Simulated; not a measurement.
**CsH (rocksalt (001) film, 2 layers): band gap by G0W0 on LDA**

Aim: the quasiparticle gap of CsH (rocksalt (001) film, 2 layers), starting from LDA.

Main program and level: unnamed code; LDA, then G0W0 on it, plane waves, PAW.

This is a report of a sequence of runs, with most program output left out.

## Step 1: The starting structure

The cell holds 4 atoms: 2 Cs and 2 H. Its edges and angles: a = 4.509 Å, b = 4.509 Å, c = 33.600 Å, α = 90.0°, β = 90.0°, γ = 90.0°. It derives from CsH. Vacuum lies along c.

Structure file:

```cif
data_structure
_symmetry_space_group_name_H-M 'P 1'
_symmetry_Int_Tables_number 1
_cell_length_a 4.5085
_cell_length_b 4.5085
_cell_length_c 33.6000
_cell_angle_alpha 90.000
_cell_angle_beta 90.000
_cell_angle_gamma 90.000
_cell_volume 682.98
loop_
_atom_site_label
_atom_site_type_symbol
_atom_site_fract_x
_atom_site_fract_y
_atom_site_fract_z
_atom_site_occupancy
Cs1 Cs 0.00000 0.00000 0.45256 1
H2 H 0.50000 0.50000 0.45256 1
Cs3 Cs 0.50000 0.50000 0.54744 1
H4 H 0.00000 0.00000 0.54744 1
```

The start is a generated structure, not a measured one. Spin-orbit coupling is left out unless a step names it. The default PAW set here is soft_2. Its files were made with PBE. The Coulomb interaction is cut off across the vacuum.

## Step 2: Relaxing the structure

Gaps follow bond lengths, so the structure is brought to rest first.

This step: DFT, LDA, plane waves, PAW.

input.yaml

```yaml
crystal:
  lattice:
    - [4.5085128368, 0.0, 0.0]
    - [0.0, 4.5085128368, 0.0]
    - [0.0, 0.0, 33.6]
  atoms:
    - { symbol: Cs, position: [0.0, 0.0, 0.4525595238] }
    - { symbol: H, position: [0.5, 0.5, 0.4525595238] }
    - { symbol: Cs, position: [0.5, 0.5, 0.5474404762] }
    - { symbol: H, position: [0.0, 0.0, 0.5474404762] }
  periodic: [true, true, false]
kpoints:
  mp_grid: { grid: [6, 6, 1] }
hamiltonian:
  xc: lda
scf:
  occupations: { method: fermi_dirac, width: 0.02 }
relax:
  f_tol: 0.02
  max_steps: 100
output:
  write_density: true
  write_potential: true
  elf: true
  volumetric_format: npy
```

Started as:

```sh
$ dft run input.yaml --threads 4 --pin off --max-ram 17510MiB --backend cpu --events-out ev --progress --plain --runs-dir out
```

Run time: 7.4 s. Hardware: 4 threads of Arm Neoverse V2, shared host; peak memory 0.74 GiB.

Relaxation path:

| step | energy less that of the first step (eV) | largest force component (eV/Å) |
| --- | --- | --- |
| 1 | 0.0000 | 0.1608 |
| 2 | -0.0359 | 0.0942 |
| 3 | -0.0337 | 0.1185 |
| 4 | -0.0411 | 0.0048 |

Relaxation step 3 was tried and not accepted.

The run keeps the 16 symmetry operations that it works with, so distortions that break them were not tested.

The atoms that moved most (Å):

| atom | dx | dy | dz | length |
| --- | --- | --- | --- | --- |
| H4 | 0.000 | 0.000 | -0.190 | 0.190 |
| H2 | 0.000 | 0.000 | 0.190 | 0.190 |
| Cs1 | 0.000 | 0.000 | 0.067 | 0.067 |
| Cs3 | 0.000 | 0.000 | -0.067 | 0.067 |

Final coordinates:

```xyz
4
Lattice="4.5085 0.0000 0.0000 0.0000 4.5085 0.0000 0.0000 0.0000 33.6000" Properties=species:S:1:pos:R:3
Cs    0.0000    0.0000   15.2730
H     2.2543    2.2543   15.3964
Cs    2.2543    2.2543   18.3270
H     0.0000    0.0000   18.2036
```

## Step 3: Bands along the symmetry lines

Levels along a band path, at the cheap level, show where the edges lie and whether the meshes to come will hold them.

The cell differs from the one that the last finished run ended in (c 33.600 → 29.300 Å).

input.yaml

```yaml
crystal:
  lattice:
    - [4.5085128368, 0.0, 0.0]
    - [0.0, 4.5085128368, 0.0]
    - [0.0, 0.0, 29.3]
  atoms:
    - { symbol: Cs, position: [0.0, 0.0, 0.4478835981] }
    - { symbol: H, position: [0.5, 0.5, 0.4520968075] }
    - { symbol: Cs, position: [0.5, 0.5, 0.5521164019] }
    - { symbol: H, position: [0.0, 0.0, 0.5479031925] }
  periodic: [true, true, false]
kpoints:
  mp_grid: { grid: [4, 4, 1] }
  band_path:
    path: [[0, 0, 0], [0.5, 0, 0], [0.5, 0.5, 0], [0, 0.5, 0], [0, 0, 0]]
    npoints: 10
hamiltonian:
  xc: lda
scf:
  occupations: { method: fermi_dirac, width: 0.02 }
  n_extra_bands: 5
output:
  eigenvalues: true
  forces: true
  stress: true
  write_density: true
  write_potential: true
  elf: true
  volumetric_format: npy
```

Wall time 4.6 s (4 threads); peak memory 0.71 GiB.

This step gave:

```
filled bands                    : 10
gap                             : 2.530 eV
valence top at                  : k = (0.450, 0.000, 0.000)
conduction bottom at            : k = (0.450, 0.000, 0.000)
least direct gap                : 2.530 eV
cell height                     : 29.30 Å
thickness between outer atoms   : 3.054 Å
ionisation potential (top face) : 3.392 eV
electron affinity (top face)    : 0.8619 eV
```

The gap is direct, at (0.450, 0.000, 0.000).

Electronic bands along the path, in eV, zero at the top of the highest nominally filled band:

| point | band 7 | band 8 | band 9 | band 10 | band 11 | band 12 | band 13 | band 14 |
| --- | --- | --- | --- | --- | --- | --- | --- | --- |
| Γ | -7.89 | -7.89 | -1.30 | -0.89 | 2.53 | 2.85 | 3.34 | 3.88 |
| halfway | -8.02 | -7.90 | -0.75 | -0.44 | 2.65 | 3.19 | 3.58 | 3.83 |
| X | -7.94 | -7.94 | -0.01 | -0.01 | 2.59 | 2.59 | 3.83 | 3.83 |
| halfway | -8.09 | -8.09 | -0.40 | -0.40 | 3.25 | 3.25 | 4.21 | 4.21 |
| S | -8.21 | -8.21 | -0.74 | -0.74 | 3.53 | 3.53 | 4.87 | 4.87 |
| halfway | -8.09 | -8.09 | -0.40 | -0.40 | 3.25 | 3.25 | 4.21 | 4.21 |
| Y | -7.94 | -7.94 | -0.01 | -0.01 | 2.59 | 2.59 | 3.83 | 3.83 |
| halfway | -8.02 | -7.90 | -0.75 | -0.44 | 2.65 | 3.19 | 3.58 | 3.83 |
| Γ | -7.89 | -7.89 | -1.30 | -0.89 | 2.53 | 2.85 | 3.34 | 3.88 |

Valence density in the ca plane at fractional y = 0.000, with atoms of Cs and H within 0.2 Å of it. It is the smooth field of the valence electrons, not physical close to the nuclei.

Ten steps, logarithmic in the rise over the least value, from '0' (0.0 e/Å³) to '9' (1.2 e/Å³), each cell a mean:
```
00000000000000001368988997556897532100000000
00000000000000001357999986445665431100000000
00000000000000000236788864333444321000000000
00000000000000000123556542222332211000000000
00000000000000000011233321111222110000000000
00000000000000000001111111111111110000000000
00000000000000000001222211111121110000000000
00000000000000000012344432112222210000000000
00000000000000000134677653223333211000000000
00000000000000001247899975334555421000000000
00000000000000001368999997446776532100000000
00000000000000001469975997557998532100000000
```
Columns run along c (16.0 Å, from fractional 0.18 to 0.72 of the cell), rows up along a (4.5 Å). Atoms in or near the plane, at fractional coordinates: Cs at (0.45, 0.00), H at (0.55, 0.00).

ELF in the ca plane at fractional y = 0.000, with atoms of Cs and H within 0.2 Å of it. It is the smooth field of the valence electrons, not physical close to the nuclei.

Ten even steps from '0' (0.00 × 1e-1) to '9' (9.99 × 1e-1), each cell a mean:
```
00000000000000002578721686149999999975200000
00000000000000001468877885139999998642000000
00000000000000000146888862027888754210000000
00000000000000000013455420002332110000000000
00000000000000000000011000000000000000000000
00000000000000000000000000000000000000000000
00000000000000000000000000000000000000000000
00000000000000000001233210000110000000000000
00000000000000000125677751014665431100000000
00000000000000000367888874038999986421000000
00000000000000002578854786149999999863100000
00000000000000002588600486249999999985200000
```
Columns run along c (16.0 Å, from fractional 0.18 to 0.72 of the cell), rows up along a (4.5 Å). Atoms in or near the plane, at fractional coordinates: Cs at (0.45, 0.00), H at (0.55, 0.00).

## Step 4: One-shot GW

Now the one-shot GW correction: screening in the RPA, then the self-energy of the levels asked for.

This step: G0W0 on LDA, plane waves, PAW.

input.yaml, the sections that differ from step 3:

```yaml
kpoints:
  mp_grid: { grid: [4, 4, 1] }
scf:
  occupations: { method: fixed }
  convergence: { dr2_threshold: 1.0e-10 }
gw:
  n_empty_bands: 408
  ecut_chi: 45.0
  qp_bands: [v2, c2]
  qp_kpoints: band_edges
  screening: { model: contour_deformation }
# crystal, hamiltonian: as in step 3
# output: removed
```

It took 82 s on 4 threads; peak memory 3.3 GiB.

Numbers from this step:

| Quantity | Value |
| --- | --- |
| bands summed | 418 |
| plane waves in the screening matrix | 437 |
| q-points in the mesh | 16 |
| G0W0 gap on the mesh | 4.572 eV |
| k of the valence top | 0, -0.5, 0 |
| k of the conduction bottom | 0, 0, 0 |
| starting gap on the mesh | 2.540 eV |
| Z at the valence top | 0.7533 |
| Z at the conduction bottom | 0.8849 |
| least direct G0W0 gap on the computed points | 5.186 eV |

The gap on the mesh goes from 2.54 eV to 4.57 eV, a correction of +2.03 eV. Between the two edge states, bare exchange in place of the xc potential would open the gap by 5.28 eV, and correlation takes back 3.25 eV.

Limits: finite bands, cutoff and mesh; coarse mesh for a sheet; no spin-orbit coupling. v1 is the top filled band, c1 the lowest empty one. Levels before and after the correction, in eV, zero at the valence-band top of each column:

|  | conduction bottom | valence top |
| --- | --- | --- |
| Kohn-Sham | 2.54 | 0.00 |
| G0W0 | 4.57 | 0.00 |

|  | level | occupation | energy (eV) |
| --- | --- | --- | --- |
| Kohn-Sham | Γ v2 | 2 | -1.289 |
| Kohn-Sham | Γ v1 | 2 | -0.879 |
| Kohn-Sham | Γ c1 | 0 | 2.540 |
| Kohn-Sham | Γ c2 | 0 | 2.852 |
| Kohn-Sham | (0 -0.5 0) v2-v1 | 2 | 0.000 |
| Kohn-Sham | (0 -0.5 0) c1-c2 | 0 | 2.596 |
| G0W0 | Γ v2 | 2 | -1.244 |
| G0W0 | Γ v1 | 2 | -0.882 |
| G0W0 | Γ c1 | 0 | 4.572 |
| G0W0 | Γ c2 | 0 | 4.713 |
| G0W0 | (0 -0.5 0) v2-v1 | 2 | 0.000 |
| G0W0 | (0 -0.5 0) c1-c2 | 0 | 5.186 |

How the two edges are built up, in eV (the quasiparticle level is the starting level plus Σx plus Σc less Vxc):

| run | edge | start | Σx | Σc | Vxc | Z | QP |
| --- | --- | --- | --- | --- | --- | --- | --- |
| G0W0 | valence top | -3.40 | -13.69 | 1.91 | -10.47 | 0.75 | -4.72 |
| G0W0 | conduction bottom | -0.86 | -1.27 | -1.34 | -3.32 | 0.88 | -0.14 |

The mesh misses an edge: the LDA gap is 2.54 eV on it and 2.53 eV over path and its own mesh together. Taking the shift of +2.03 eV as rigid gives 4.56 eV for the zone.

## Step 5: What spin-orbit coupling does to the gap

The many-body steps leave out spin-orbit coupling, so its effect is taken from a two-component run, with twice the bands.

This step: DFT, LDA with spin-orbit coupling, plane waves, PAW.

input.yaml, the sections that differ from step 4:

```yaml
kpoints:
  mp_grid: { grid: [4, 4, 1] }
  band_path:
    path:
      - [0.0, 0.0, 0.0]
      - [0.5, 0.0, 0.0]
      - [0.5, 0.5, 0.0]
      - [0.0, 0.5, 0.0]
      - [0.45, 0.0, 0.0]
    npoints: 1
scf:
  occupations: { method: fixed }
  n_extra_bands: 10
magnetization:
  noncollinear: true
  spin_orbit: true
output:
  eigenvalues: true
  forces: true
  stress: true
# crystal, hamiltonian: as in step 4
# gw: removed
```

Elapsed: 14 s, on 4 threads; peak memory 1.6 GiB.

This step gave:

| Quantity | Value |
| --- | --- |
| gap | 2.531 eV |
| valence top at | k = (0.450, 0.000, 0.000) |
| conduction bottom at | k = (0.450, 0.000, 0.000) |
| least direct gap | 2.531 eV |
| cell height | 29.30 Å |
| thickness between outer atoms | 3.054 Å |
| ionisation potential (top face) | 3.394 eV |
| electron affinity (top face) | 0.8634 eV |

The gap is that of LDA.

With spin-orbit coupling the LDA gap goes from 2.530 eV to 2.531 eV, a change of +0.0004 eV, read at the same corners and edge points and on the mesh. Added to the G0W0 gap, 4.563 eV (4.572 eV on the mesh, less 0.010 eV for edges off it), it gives 4.563 eV.

## Step 6: What came out

```yaml
lda_gap: 2.53 eV, direct
g0w0_gap_on_the_mesh: 4.57 eV, from k = (0.000, -0.500, 0.000) to k = Γ
g0w0_gap_over_the_zone_rigid_shift: 4.56 eV
with_the_spin_orbit_change: 4.56 eV
gw_settings: 4×4×1 mesh, 408 empty bands, screening to 45 eV
known_limits: not at the basis limit; coarse mesh for a sheet
```

**Reading.** The correction moves the gap on the mesh from 2.54 eV to 4.57 eV (+2.03 eV): the valence edge shifts by −1.32 eV and the conduction edge by +0.72 eV on the run's own scale; in a sheet such absolute shifts are far from their band limit. Z is 0.75 and 0.88 at the edges, as usual for well-defined quasiparticles. The GW step took 82 s, about 18 times the 4.6 s of the LDA step. The run is at finite bands, cutoff and mesh; with a second rung (179 bands and 25 eV gave 4.44 eV, 418 bands and 45 eV 4.57 eV), a line in one over the bands estimates the limit at 4.67 eV on this mesh. In a film the band edges may be surface states, so its gap need not approach the bulk's. At these cutoffs the gaps of films stand short of the band limit, often by tenths of an eV, while the trend with thickness is less touched. The mesh in the plane is coarse for a sheet; gap and any exciton binding can still move on denser ones.

[Paths, hosts, dates, memory and timing lines, banners, echoed tables and standing remarks are left out of the program output.]

[Logs are printed without paths, hosts, clocks, repeated set-up lines and the standing remarks that a program may print on its own settings, such as how far it seeks lower states.]

[Runs of the session that timed out or met a known fault of the program may be left out.]

[Cells called generated may have been cut or substituted from an entry of the Crystallography Open Database or the Materials Project.]

[Hosts, paths, dates, database ids (printed as entryN), source tags and the programs' standing remarks are cut or masked in the printed files.]
